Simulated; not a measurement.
**ScNiAg in the AlB2 type: lattice stability ahead of a resistivity run**

Question: is the lattice of ScNiAg in the AlB2 type stable, and if so, what are its coupling constant and resistivity?

Calculated with an electronic-structure code; DFT PBEsol, scalar-relativistic, plane waves, PAW; PAW set soft_1.

The structure was built from a prototype and need not be the compound's stable phase.

## Step 1: The starting structure

It takes space group P-6m2 (No. 187, hexagonal). Conventional cell: a = 3.878 Å, b = 3.878 Å, c = 4.072 Å, α = 90.00°, β = 90.00°, γ = 120.00°. Nearest to Sc lie 6 Ni at 3.03 Å and 6 Ag at 3.03 Å. Nearest to Ag lie 3 Ni at 2.24 Å and 6 Sc at 3.03 Å. Ni has 3 Ag at 2.24 Å and 6 Sc at 3.03 Å nearest. Farther neighbours are not listed.

## Step 2: Relaxing cell and atoms

The structure is brought to rest under this functional.

The input, input.yaml:

```yaml
crystal:
  lattice:
    - [3.87815, 0.0, 0.0]
    - [-1.93907, 3.35857, 0.0]
    - [0.0, 0.0, 4.07206]
  atoms:
    - { symbol: Sc, position: [0.0, 0.0, 0.0] }
    - { symbol: Ag, position: [0.33333333, 0.66666667, 0.5] }
    - { symbol: Ni, position: [0.66666667, 0.33333333, 0.5] }
kpoints:
  mp_grid: { grid: [9, 9, 8] }
hamiltonian:
  xc: pbesol
  pseudopotentials: { kind: paw, paw: { folder: soft_1 }, xc_functional: pbe }
scf:
  occupations: { method: gaussian, width: 0.1 }
output:
  forces: true
  stress: true
  eigenvalues: true
relax:
  adjacent_minimum: "off"
  f_tol: 0.005
  max_steps: 80
  cell: { stress_tol: 0.05 }
```

The run is started by

```console
$ dft run input.yaml --threads 4 --pin off --max-ram 12288MiB --backend cpu --events-out ev --progress --plain --runs-dir out
```

Numbers of over 12 decimals in the logs are rounded to 6 here.

What it wrote:

```text
Engine: dft, x86_64-unknown-linux-gnu
Pseudopotentials: kind: paw
Pseudopotential: Sc, paw, valence charge 11, recommended cutoff 420 eV (normal), soft_1/Sc.paw
Pseudopotential: Ag, paw, valence charge 19, recommended cutoff 420 eV (normal), soft_1/Ag.paw
Pseudopotential: Ni, paw, valence charge 18, recommended cutoff 420 eV (normal), soft_1/Ni.paw
Functional definition: PBEsol
  exchange = pbesol_x
  correlation = pbesol_c
Crystal: 3 atoms, lattice volume = 53.039 Å³
Basis set: ecut = 420 eV, 1057 PW (Γ), exchange–correlation on 54×54×60 points (8 copies of the dense FFT grid, shifted against one another)
Bands: 29, of which v1, the nominal top of the filled ones, is band 24 counted from 1 (23 counted from 0)
Symmetry: 12 space group operations
Space group: P-6m2 (ITA 187), of the structure as read, at distance tolerance 3.8e-5 Å
k-points: 60 of 648 (time reversal used)
Non-local potential: Sc, projectors of the file, l = 0: 3, l = 1: 2, l = 2: 3, l = 3: 1
Non-local potential: Ag, projectors of the file, l = 0: 3, l = 1: 2, l = 2: 2, l = 3: 1
Non-local potential: Ni, projectors of the file, l = 0: 3, l = 1: 2, l = 2: 3, l = 3: 1
PAW form: soft (Blöchl's): semilocal exchange-correlation on the pseudo side does not see the compensation charge
PAW frozen core: Sc, regenerated for the run's functional, and the local potential with it (the file was generated under x = pbe(κ = 0.804, μ = 0.219515), c = pbe(β = 0.066725))
PAW frozen core: Ag, regenerated for the run's functional, and the local potential with it (the file was generated under x = pbe(κ = 0.804, μ = 0.219515), c = pbe(β = 0.066725))
PAW frozen core: Ni, regenerated for the run's functional, and the local potential with it (the file was generated under x = pbe(κ = 0.804, μ = 0.219515), c = pbe(β = 0.066725))
PAW one-centre angular grid: Sc, 590 points (default); XC on 64 Gauss nodes
PAW one-centre angular grid: Ag, 590 points (default); XC on 64 Gauss nodes
PAW one-centre angular grid: Ni, 590 points (default); XC on 64 Gauss nodes
Initial density: superposition of atomic densities (chi_scale 0.1, normalization cell, long waves kept (reshape's long-wave potential 0.00 eV rms))
Initial wavefunctions: pseudopotential atomic-orbital guess
Functional: x = pbesol(κ = 0.804, μ = 0.123457), c = pbesol(β = 0.046)
SCF iter   1: F=—  HF=-15441.641847 eV  |F-HF|=—  |Δ(HF+E_count)|=         —  Δρ=2.02e-1  dr2=2.60e1  ethr=3.10e-3  ⟨swp⟩=4.1  Hψ=5744  notcnv=0
preconditioner: auto → Kerker (q_TF=auto, 2.683 Å⁻¹)  [metal: Δε(μ)=0.008 eV  Ē_g=4.536 eV  σ=0.100 eV  W_gap=0.05  n_scr=20 (ndim 8)  ℏωp=25.0 eV  f_vac=0.000  D(μ)=4.13/eV (n_scr^D=58)]
SCF iter   2: F=—  HF=-15438.892752 eV  |F-HF|=—  |Δ(HF+E_count)|=    2.75e0  Δρ=7.17e-2  dr2=4.41e0  ethr=3.10e-3  ⟨swp⟩=2.1  Hψ=3639  notcnv=0  defer=30
SCF iter   3: F=—  HF=-15438.127892 eV  |F-HF|=—  |Δ(HF+E_count)|=   7.65e-1  Δρ=3.01e-2  dr2=8.33e-1  ethr=3.10e-3  ⟨swp⟩=2.0  Hψ=2871  notcnv=0  defer=29
SCF iter   4: F=—  HF=-15437.975069 eV  |F-HF|=—  |Δ(HF+E_count)|=   1.53e-1  Δρ=1.74e-2  dr2=1.83e-1  ethr=1.73e-3  ⟨swp⟩=2.0  Hψ=2527  notcnv=0  defer=28
SCF iter   5: F=—  HF=-15437.954063 eV  |F-HF|=—  |Δ(HF+E_count)|=   2.10e-2  Δρ=6.67e-3  dr2=1.80e-2  ethr=3.81e-4  ⟨swp⟩=2.0  Hψ=2643  notcnv=0  defer=29
SCF iter   6: F=—  HF=-15437.952554 eV  |F-HF|=—  |Δ(HF+E_count)|=   1.51e-3  Δρ=2.40e-3  dr2=2.75e-3  ethr=3.74e-5  ⟨swp⟩=2.0  Hψ=2370  notcnv=0  defer=29
SCF iter   7: F=—  HF=-15437.952363 eV  |F-HF|=—  |Δ(HF+E_count)|=   1.91e-4  Δρ=8.87e-4  dr2=6.10e-4  ethr=5.73e-6  ⟨swp⟩=1.9  Hψ=1906  notcnv=0  defer=29
SCF iter   8: F=—  HF=-15437.952297 eV  |F-HF|=—  |Δ(HF+E_count)|=   6.63e-5  Δρ=3.92e-4  dr2=1.13e-4  ethr=1.27e-6  ⟨swp⟩=1.4  Hψ=1751  notcnv=0  defer=29
SCF iter   9: F=—  HF=-15437.952282 eV  |F-HF|=—  |Δ(HF+E_count)|=   1.51e-5  Δρ=6.35e-5  dr2=2.12e-6  ethr=2.35e-7  ⟨swp⟩=1.7  Hψ=1878  notcnv=0  defer=29
SCF iter  10: F=—  HF=-15437.952284 eV  |F-HF|=—  |Δ(HF+E_count)|=   2.33e-6  Δρ=1.69e-5  dr2=1.48e-7  ethr=4.41e-9  ⟨swp⟩=2.1  Hψ=3090  notcnv=0  defer=29
SCF iter  11: F=-15437.952284 eV  HF=-15437.952284 eV  |F-HF|=3.98e-10  |Δ(HF+E_count)|=   2.23e-8  Δρ=5.22e-6  dr2=1.14e-8  ethr=2.08e-10  ⟨swp⟩=6.6  Hψ=6357  notcnv=0
SCF 1 converged in 11 iterations: F = -15437.952284 eV  dr2 = 1.14e-8
  greatest PAW one-centre occupation: 1.002 electrons in one spin orbital (limit 2), on the Ag atom at site 1 (counted from 0), in its partial waves of l = 0
relax step   1: F+E_penalty+E_count = -15437.95228401 eV  Δ(F+E_penalty+E_count) = +0.000e0 eV  max|allowed force component| = 4.009e-17 eV/Å  Δτ_max = 0.0000 Å  P = +7.552 GPa  Ω = 53.039 Å³  (11 SCF iters, dr2 threshold 1.00e-7 eV, accepted)
Crystal: 3 atoms, lattice volume = 53.478 Å³
Initial density: handed on by an earlier stage of this run
Initial wavefunctions: those handed on with the density
iter 1 solved again at ethr=5.53e-5 eV; its pass at ethr=3.10e-3 eV (dr2=2.65e-2 eV) is discarded
SCF iter   1: F=—  HF=-15438.398799 eV  |F-HF|=—  |Δ(HF+E_count)|=         —  Δρ=7.03e-3  dr2=2.67e-2  ethr=5.53e-5  ⟨swp⟩=2.1  Hψ=10452  notcnv=0
preconditioner: auto → Kerker (q_TF=auto, 2.680 Å⁻¹)  [metal: Δε(μ)=0.006 eV  Ē_g=5.002 eV  σ=0.100 eV  W_gap=0.03  n_scr=20 (ndim 8)  ℏωp=24.9 eV  f_vac=0.000  D(μ)=2.89/eV (n_scr^D=20)]
SCF iter   2: F=—  HF=-15438.395373 eV  |F-HF|=—  |Δ(HF+E_count)|=   3.43e-3  Δρ=3.08e-3  dr2=6.56e-3  ethr=5.53e-5  ⟨swp⟩=1.7  Hψ=2065  notcnv=0
SCF iter   3: F=—  HF=-15438.394268 eV  |F-HF|=—  |Δ(HF+E_count)|=   1.11e-3  Δρ=9.50e-4  dr2=6.14e-4  ethr=1.37e-5  ⟨swp⟩=2.1  Hψ=2454  notcnv=0
SCF iter   4: F=—  HF=-15438.394174 eV  |F-HF|=—  |Δ(HF+E_count)|=   9.34e-5  Δρ=4.49e-4  dr2=9.99e-5  ethr=1.28e-6  ⟨swp⟩=2.0  Hψ=2911  notcnv=0
SCF iter   5: F=—  HF=-15438.394140 eV  |F-HF|=—  |Δ(HF+E_count)|=   3.44e-5  Δρ=1.19e-4  dr2=1.06e-5  ethr=2.08e-7  ⟨swp⟩=2.1  Hψ=2845  notcnv=0
SCF iter   6: F=—  HF=-15438.394136 eV  |F-HF|=—  |Δ(HF+E_count)|=   3.58e-6  Δρ=3.64e-5  dr2=1.18e-6  ethr=2.21e-8  ⟨swp⟩=2.0  Hψ=3039  notcnv=0
SCF iter   7: F=—  HF=-15438.394136 eV  |F-HF|=—  |Δ(HF+E_count)|=   2.96e-7  Δρ=2.84e-5  dr2=3.65e-7  ethr=6.25e-10  ⟨swp⟩=7.0  Hψ=8861  notcnv=0
SCF iter   8: F=-15438.394136 eV  HF=-15438.394136 eV  |F-HF|=2.30e-8  |Δ(HF+E_count)|=   3.69e-8  Δρ=8.57e-6  dr2=3.53e-8  ethr=6.25e-10  ⟨swp⟩=4.1  Hψ=5716  notcnv=0
SCF 2 converged in 8 iterations: F = -15438.394136 eV  dr2 = 3.53e-8
  greatest PAW one-centre occupation: 1.001 electrons in one spin orbital (limit 2), on the Ag atom at site 1 (counted from 0), in its partial waves of l = 0
[...]
[... from here on, the SCF cycles and remarks between the steps are left out ...]
relax step   4: F+E_penalty+E_count = -15438.88014925 eV  Δ(F+E_penalty+E_count) = -2.108e-1 eV  max|allowed force component| = 3.701e-17 eV/Å  Δτ_max = 0.0000 Å  P = +0.538 GPa  Ω = 51.575 Å³  energy of the carried Pulay correction = +4.523e-5 eV  (7 SCF iters, dr2 threshold 3.00e-7 eV, accepted)
relax step   5: F+E_penalty+E_count = -15439.01451040 eV  Δ(F+E_penalty+E_count) = -1.344e-1 eV  max|allowed force component| = 4.163e-17 eV/Å  Δτ_max = 0.0000 Å  P = +0.771 GPa  Ω = 50.202 Å³  energy of the carried Pulay correction = +3.878e-4 eV  (8 SCF iters, dr2 threshold 3.00e-7 eV, accepted)
relax step   6: F+E_penalty+E_count = -15439.10678703 eV  Δ(F+E_penalty+E_count) = -9.228e-2 eV  max|allowed force component| = 3.084e-17 eV/Å  Δτ_max = 0.0000 Å  P = +0.590 GPa  Ω = 48.934 Å³  energy of the carried Pulay correction = +7.035e-4 eV  (8 SCF iters, dr2 threshold 3.00e-7 eV, accepted)
relax step   7: F+E_penalty+E_count = -15439.11475945 eV  Δ(F+E_penalty+E_count) = -7.972e-3 eV  max|allowed force component| = 1.542e-17 eV/Å  Δτ_max = 0.0000 Å  P = +0.389 GPa  Ω = 48.468 Å³  energy of the carried Pulay correction = +8.114e-4 eV  (8 SCF iters, dr2 threshold 3.00e-7 eV, accepted)
relax step   8: F+E_penalty+E_count = -15439.11451190 eV  Δ(F+E_penalty+E_count) = +2.476e-4 eV  max|allowed force component| = 4.626e-17 eV/Å  Δτ_max = 0.0000 Å  P = -0.491 GPa  Ω = 48.825 Å³  energy of the carried Pulay correction = +6.816e-4 eV  (7 SCF iters, dr2 threshold 3.00e-7 eV, rejected (line search))
relax step   9: F+E_penalty+E_count = -15439.11488517 eV  Δ(F+E_penalty+E_count) = -1.257e-4 eV  max|allowed force component| = 2.737e-17 eV/Å  Δτ_max = 0.0000 Å  P = -0.008 GPa  Ω = 48.626 Å³  energy of the carried Pulay correction = +7.537e-4 eV  (10 SCF iters, accepted)
relax step  10: F+E_penalty+E_count = -15439.12690414 eV  Δ(F+E_penalty+E_count) = -1.202e-2 eV  max|allowed force component| = 3.084e-17 eV/Å  Δτ_max = 0.0000 Å  P = +0.497 GPa  Ω = 48.626 Å³  stress off target by 7.64e-1 GPa  SCF on the basis re-selected at this cell (its energy is not comparable with the rows above)  (9 SCF iters)
relax step  11: F+E_penalty+E_count = -15439.12799013 eV  Δ(F+E_penalty+E_count) = -1.086e-3 eV  max|allowed force component| = 2.776e-17 eV/Å  Δτ_max = 0.0000 Å  P = +0.080 GPa  Ω = 48.677 Å³  energy of the carried Pulay correction = -3.645e-5 eV  (6 SCF iters, dr2 threshold 3.00e-7 eV, accepted)
relax step  12: F+E_penalty+E_count = -15439.12816776 eV  Δ(F+E_penalty+E_count) = -1.776e-4 eV  max|allowed force component| = 2.583e-17 eV/Å  Δτ_max = 0.0000 Å  P = -0.023 GPa  Ω = 48.627 Å³  energy of the carried Pulay correction = -3.748e-5 eV  (6 SCF iters, dr2 threshold 7.79e-8 eV, accepted)
Basis set: ecut = 420 eV, 963 PW (Γ), exchange–correlation on 60×60×40 points (8 copies of the dense FFT grid, shifted against one another)
iter 1 solved again at ethr=1.64e-8 eV; its pass at ethr=3.10e-3 eV (dr2=7.89e-6 eV) is discarded
SCF iter   1: F=—  HF=-15439.128247 eV  |F-HF|=—  |Δ(HF+E_count)|=         —  Δρ=2.09e-4  dr2=5.53e-7  ethr=1.64e-8  ⟨swp⟩=3.0  Hψ=11050  notcnv=0
preconditioner: auto → Kerker (q_TF=auto, 2.722 Å⁻¹)  [metal: Δε(μ)=0.021 eV  Ē_g=10.217 eV  σ=0.100 eV  W_gap=0.12  n_scr=20 (ndim 8)  ℏωp=29.2 eV  f_vac=0.000  D(μ)=3.18/eV (n_scr^D=32)]
SCF iter   2: F=—  HF=-15439.128202 eV  |F-HF|=—  |Δ(HF+E_count)|=   4.54e-5  Δρ=1.06e-4  dr2=1.47e-7  ethr=1.15e-9  ⟨swp⟩=1.0  Hψ=1740  notcnv=0
SCF iter   3: F=—  HF=-15439.128204 eV  |F-HF|=—  |Δ(HF+E_count)|=   1.81e-6  Δρ=2.51e-6  dr2=3.05e-9  ethr=3.06e-10  ⟨swp⟩=1.0  Hψ=1742  notcnv=0
SCF iter   4: F=—  HF=-15439.128204 eV  |F-HF|=—  |Δ(HF+E_count)|=  3.46e-11  Δρ=1.19e-6  dr2=5.15e-10  ethr=6.34e-12  ⟨swp⟩=1.5  Hψ=1868  notcnv=0
SCF iter   5: F=—  HF=-15439.128204 eV  |F-HF|=—  |Δ(HF+E_count)|=  3.64e-11  Δρ=5.13e-7  dr2=1.40e-10  ethr=1.07e-12  ⟨swp⟩=2.2  Hψ=2313  notcnv=0
SCF iter   6: F=—  HF=-15439.128204 eV  |F-HF|=—  |Δ(HF+E_count)|=  1.09e-11  Δρ=2.45e-7  dr2=3.09e-11  ethr=1.00e-12  ⟨swp⟩=1.0  Hψ=1740  notcnv=0
SCF iter   7: F=-15439.128204 eV  HF=-15439.128204 eV  |F-HF|=7.28e-12  |Δ(HF+E_count)|=    0.00e0  Δρ=9.70e-8  dr2=3.91e-12  ethr=1.00e-12  ⟨swp⟩=5.0  Hψ=6793  notcnv=0
SCF 13 converged in 7 iterations: F = -15439.128204 eV  dr2 = 3.91e-12
relax step  13: F+E_penalty+E_count = -15439.12820388 eV  Δ(F+E_penalty+E_count) = -3.612e-5 eV  max|allowed force component| = 2.853e-17 eV/Å  Δτ_max = 0.0000 Å  P = -0.023 GPa  Ω = 48.627 Å³  stress off target by 3.56e-2 GPa  SCF on the basis re-selected at this cell (its energy is not comparable with the rows above)  (7 SCF iters)
basis re-selected at this cell: Δ(F+E_penalty+E_count) = -3.612e-5 eV, ΔP = +0.000 GPa vs the last step (what re-selecting the basis moved, of the pressure what is left beyond the Pulay correction that the steps carried, after the strain that the cell walked since its last selection, with what the two solves' SCF thresholds leave and, on support functions, any second-order correction that the steps lacked; it is no measure of the basis error at this ecutwfc). The dense FFT grid was sized anew with the basis: this SCF ran on 30×30×20 points, the steps before it on 30×30×24, so part of this shift can come from that change (see relax.cell in the input reference). [rest of the remark cut]
SCF converged after 7 iterations
Free energy (F): -15439.128204 eV
Harris-Foulkes:  -15439.128204 eV  (|F-HF|=7.28e-12)
Internal energy: -15439.112298 eV  (E = F + TS)
E sigma→0 (E₀):  -15439.120251 eV
Entropy (-TS):   -0.015906 eV (-5.302 meV/atom)
Fermi energy:    14.840534 eV
--- Per-component energies (eV) ---
  E_band       = -736.190197
  E_kinetic    = 1016.386534
  E_local      = -6459.471525  (includes V_loc(G=0)·N_el)
  E_nonlocal   = 63.636295
  E_hartree    = 3184.636429
  E_xc         = -355.960022
  E_vxc        = -452.212150  (∫ρ·V_xc dr)
  E_paw        = -6478.792371  (= ΣΔE_a)
  E_vpaw       = -1273.803630  (= ΣTr[D̂ρ^β])
  E_aug_tail   = 0.001291  (compensation charges beyond the density's cutoff)
  E_ewald      = -6410.197984
  E_core_change = 0.649055  (= ΣΔE_core)
  E_smearing   = -0.015906  (= −TS)
  E_closure    = 0.000000  (closes the sum)
  Σ components = -15439.128204   (vs F -15439.128204, Δ=0.00e0)
--- Forces (eV/Å), atoms counted from 1 ---
  atom   1  Sc    -0.00000000     0.00000000    -0.00000000
  atom   2  Ag     0.00000000    -0.00000000     0.00000000
  atom   3  Ni    -0.00000000     0.00000000    -0.00000000
  max |Σ_I F_I| component: 2.20e-17 eV/Å
--- Stress (GPa, compression-positive) ---
       -0.035572       0.000000       0.000000
        0.000000      -0.035572       0.000000
        0.000000       0.000000       0.001037
  P = ⅓ Tr σ = -0.0234 GPa (-0.234 kbar)
--- Band table (eV; the first three rows and the last of 60) ---
  k-point 0: bands = [... 20 lower, 12.9229, 13.8841, 13.8841, 14.9248, 14.9248, 15.1225, 18.0595, 18.0595, ... 1 higher]
  k-point 1: bands = [... 20 lower, 12.9863, 13.7381, 13.7381, 15.3304, 15.3304, 15.4151, 17.7081, 17.7081, ... 1 higher]
  k-point 2: bands = [... 20 lower, 13.3581, 13.5048, 13.5048, 16.0219, 16.2119, 16.2119, 17.1310, 17.1310, ... 1 higher]
  k-point 59: bands = [... 20 lower, 13.4427, 13.7523, 14.0572, 14.8554, 15.2994, 15.3782, 16.0055, 18.2619, ... 1 higher]
--- Relaxed structure (11 steps of the walk, 10 accepted, 2 SCFs on fresh bases) ---
  F+E_penalty+E_count = -15439.12820388 eV   max|allowed force component| = 2.853e-17 eV/Å   (the final SCF, on the basis selected at the relaxed cell)
  cell:  # Å, volume = 48.6275 Å³
    - [4.350785, -3.238566195246538e-6, 0]
    - [-2.175390, 3.767892, 0]
    - [0, 0, 2.966307]
  atoms:
    - { symbol: Sc, position: [0, 0, 0] }
    - { symbol: Ag, position: [0.333333, 0.666667, 0.500000] }
    - { symbol: Ni, position: [0.666667, 0.333333, 0.500000] }
```

Wall time 57 s (4 threads of Intel Xeon Platinum 8488C (Sapphire Rapids), shared host); peak memory 0.55 GiB; 3.6 min of CPU time.

This run has no spin polarisation, although Ni can carry a moment.

Step by step:

```
step  energy less that of the first step (eV)  largest force component (eV/Å)  pressure (GPa)  volume (Å³)
   1                                   0.0000                          0.0000            7.55        53.04
   2                                  -0.4419                          0.0000            2.48        53.48
   3                                  -0.7170                          0.0000            1.22        52.63
   4                                  -0.9279                          0.0000            0.54        51.57
   5                                  -1.0622                          0.0000            0.77        50.20
   6                                  -1.1545                          0.0000            0.59        48.93
   7                                  -1.1625                          0.0000            0.39        48.47
   8                                  -1.1622                          0.0000           -0.49        48.82
   9                                  -1.1626                          0.0000           -0.01        48.63
 10*                                  -1.1746                          0.0000            0.50        48.63
  11                                  -1.1757                          0.0000            0.08        48.68
  12                                  -1.1759                          0.0000           -0.02        48.63
 13*                                  -1.1759                          0.0000           -0.02        48.63
```

Relaxation steps marked * repeat the geometry before them on a plane-wave basis chosen anew for their cell, so energy and pressure can jump there. Relaxation step 8 was tried and not accepted.

The run keeps the 12 symmetry operations that it works with, so distortions that break them were not tested.

```csv
cell as run,before,after,change
a (Å),3.878,4.351,+12.2 %
b (Å),3.878,4.351,+12.2 %
c (Å),4.072,2.966,-27.2 %
volume (Å³/atom),17.68,16.21,-8.3 %
```

The relaxed structure:

```xyz
3
Lattice="4.3508 0.0000 0.0000 -2.1754 3.7679 0.0000 0.0000 0.0000 2.9663" Properties=species:S:1:pos:R:3 pbc="T T T"
Sc    0.0000    0.0000    0.0000
Ag    0.0000    2.5119    1.4832
Ni    2.1754    1.2560    1.4832
```

Numbers from this step:

```
pressure          : -0.02337 GPa
volume per atom   : 16.21 Å³/atom
metallic on mesh  : yes
gap on the k-mesh : 0 eV
```

The largest force is now zero by symmetry and the largest stress component 0.036 GPa.

## Step 3: Relaxing cell and atoms

The cell moved far, so the relaxation is started again from the new cell to confirm it.

input.yaml, the sections that differ from step 2:

```yaml
crystal:
  lattice:
    - [4.3507846646, -3.2386e-06, 0.0]
    - [-2.1753895276, 3.7678916652, 0.0]
    - [0.0, 0.0, 2.9663068042]
  atoms:
    - { symbol: Sc, position: [0.0, 0.0, 0.0] }
    - { symbol: Ag, position: [0.3333333333, 0.6666666667, 0.5] }
    - { symbol: Ni, position: [0.6666666667, 0.3333333333, 0.5] }
kpoints:
  mp_grid: { grid: [9, 9, 10] }
# hamiltonian, scf, output, relax: as in step 2
```

What it wrote:

```text
[the first part of the log is left out]
  E_paw        = -6478.769133  (= ΣΔE_a)
  E_vpaw       = -1273.765129  (= ΣTr[D̂ρ^β])
  E_aug_tail   = 0.001271  (compensation charges beyond the density's cutoff)
  E_ewald      = -6406.323547
  E_core_change = 0.649055  (= ΣΔE_core)
  E_smearing   = -0.017772  (= −TS)
  E_closure    = 0.000000  (closes the sum)
  Σ components = -15439.125796   (vs F -15439.125796, Δ=0.00e0)
[...]
--- Stress (GPa, compression-positive) ---
       -0.007392       0.000000       0.000000
        0.000000      -0.007392       0.000000
        0.000000       0.000000      -0.009056
  P = ⅓ Tr σ = -0.0079 GPa (-0.079 kbar)
--- Band table (eV; the first three rows and the last of 72) ---
[...]
--- Relaxed structure (4 steps of the walk, 4 accepted, 1 SCFs on fresh bases) ---
[...]
cell:  # Å, volume = 48.6859 Å³
    - [4.346792, -3.2356221623939543e-6, 0.0]
    - [-2.173393, 3.764434, 0.0]
    - [0.0, 0.0, 2.975331]
  atoms:
    - { symbol: Sc, position: [0, 0, 0.0] }
    - { symbol: Ag, position: [0.333333, 0.666667, 0.500000] }
    - { symbol: Ni, position: [0.666667, 0.333333, 0.500000] }
```

Elapsed: 17 s, on 4 threads; peak memory 0.55 GiB.

Relaxation path:

```csv
step,energy less that of the first step (eV),largest force component (eV/Å),pressure (GPa),volume (Å³)
1,0.0000,0.0000,0.01,48.63
2,0.0000,0.0000,-0.03,48.66
3,-0.0001,0.0000,0.11,48.65
4,-0.0001,0.0000,-0.01,48.69
5,-0.0001,0.0000,-0.01,48.69
```

The log counts 1 steps on a newly chosen plane-wave basis, not all of them marked here; energy and pressure can jump at such steps.

| conventional cell, symmetrised | before | after | change |
| --- | --- | --- | --- |
| a (Å) | 4.351 | 4.347 | -0.1 % |
| b (Å) | 4.351 | 4.347 | -0.1 % |
| c (Å) | 2.966 | 2.975 | +0.3 % |
| volume (Å³/atom) | 16.21 | 16.23 | +0.1 % |

Final coordinates:

```cif
data_structure
_symmetry_space_group_name_H-M 'P 1'
_symmetry_Int_Tables_number 1
_cell_length_a 4.3468
_cell_length_b 4.3468
_cell_length_c 2.9753
_cell_angle_alpha 90.000
_cell_angle_beta 90.000
_cell_angle_gamma 120.000
_cell_volume 48.69
loop_
_atom_site_label
_atom_site_type_symbol
_atom_site_fract_x
_atom_site_fract_y
_atom_site_fract_z
_atom_site_occupancy
Sc1 Sc 0.00000 0.00000 0.00000 1
Ag2 Ag 0.33333 0.66667 0.50000 1
Ni3 Ni 0.66667 0.33333 0.50000 1
```

Numbers from this step:

- pressure: -0.007947 GPa
- volume per atom: 16.23 Å³/atom

The largest force is now zero by symmetry and the largest stress component 0.0091 GPa.

(Continued in part 2 of 3.)

[Logs are printed without paths, hosts, clocks, repeated set-up lines and the standing remarks that a program may print on its own settings, such as how far it seeks lower states.]

[Hosts, paths, dates, database ids (printed as entryN), source tags and the programs' standing remarks are cut or masked in the printed files.]
